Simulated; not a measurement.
# Calculated records

```cif
data_ru24rh7
_symmetry_space_group_name_H-M 'P 1'
_symmetry_Int_Tables_number 1
_cell_length_a 2.7058
_cell_length_b 2.7058
_cell_length_c 84.1141
_cell_angle_alpha 90.000
_cell_angle_beta 90.000
_cell_angle_gamma 120.000
_cell_volume 533.32
loop_
_atom_site_label
_atom_site_type_symbol
_atom_site_fract_x
_atom_site_fract_y
_atom_site_fract_z
_atom_site_occupancy
Ru1 Ru 0.33333 0.66667 0.08322 1
Ru2 Ru 0.66667 0.33333 0.10867 1
Ru3 Ru 0.33333 0.66667 0.13413 1
Ru4 Ru 0.66667 0.33333 0.15958 1
Ru5 Ru 0.33333 0.66667 0.18503 1
Ru6 Ru 0.66667 0.33333 0.21049 1
Ru7 Ru 0.33333 0.66667 0.23594 1
Ru8 Ru 0.66667 0.33333 0.26139 1
Ru9 Ru 0.33333 0.66667 0.28684 1
Ru10 Ru 0.66667 0.33333 0.31230 1
Ru11 Ru 0.33333 0.66667 0.33775 1
Ru12 Ru 0.66667 0.33333 0.36320 1
Rh13 Rh 0.00000 0.00000 0.41670 1
Rh14 Rh 0.33333 0.66667 0.44249 1
Rh15 Rh 0.66667 0.33333 0.46827 1
Rh16 Rh 0.00000 0.00000 0.49406 1
Rh17 Rh 0.33333 0.66667 0.51984 1
Rh18 Rh 0.66667 0.33333 0.54563 1
Rh19 Rh 0.00000 0.00000 0.57141 1
Ru20 Ru 0.66667 0.33333 0.63680 1
Ru21 Ru 0.33333 0.66667 0.66225 1
Ru22 Ru 0.66667 0.33333 0.68770 1
Ru23 Ru 0.33333 0.66667 0.71316 1
Ru24 Ru 0.66667 0.33333 0.73861 1
Ru25 Ru 0.33333 0.66667 0.76406 1
Ru26 Ru 0.66667 0.33333 0.78951 1
Ru27 Ru 0.33333 0.66667 0.81497 1
Ru28 Ru 0.66667 0.33333 0.84042 1
Ru29 Ru 0.33333 0.66667 0.86587 1
Ru30 Ru 0.66667 0.33333 0.89133 1
Ru31 Ru 0.33333 0.66667 0.91678 1
_calc_subject 'Ru(0001) / 4.5 Å / 7 layers Rh(111) / 5.5 Å / Ru(0001) under bias'
_calc_method 'plane-wave DFT, PBE, PAW files; density and current solved under bias between two reservoirs (Landauer), atoms on ideal sites; PAW set soft_1'
_calc_program 'unnamed code'
_calc_settings_of_one_run 'cutoff 420 eV, 8×8×1 k-mesh, Fermi-Dirac occupations, smearing width 0.1 eV, lead face Ru(0001), film Rh(111), film layers 7, gap left 4.5 Å, gap right 5.5 Å, PAW set soft 1'
_calc_cost '2 runs, 45 min in all on 4 threads of Arm Neoverse V1, shared host (the runs of this entry)'
_calc_notes 'The program’s warnings: xc potential rough in thin density. On every other k-point the current without the probe differs by up to 23 % (at 0.5 V), so the mesh isn’t converged.'
_calc_conductance_at_0_v_with_the_probe '3.0e13 S/m²'
_calc_current_density_at_0p5_v_with_the_probe '2.02e13 A/m²'
_calc_voltage_drop_at_0p5_v_with_the_probe '0.485 V'
```

[Logs are printed without paths, hosts, clocks, repeated set-up lines and the standing remarks that a program may print on its own settings, such as how far it seeks lower states.]

[Hosts, paths, dates, database ids (printed as entryN), source tags and the programs' standing remarks are cut or masked in the printed files.]
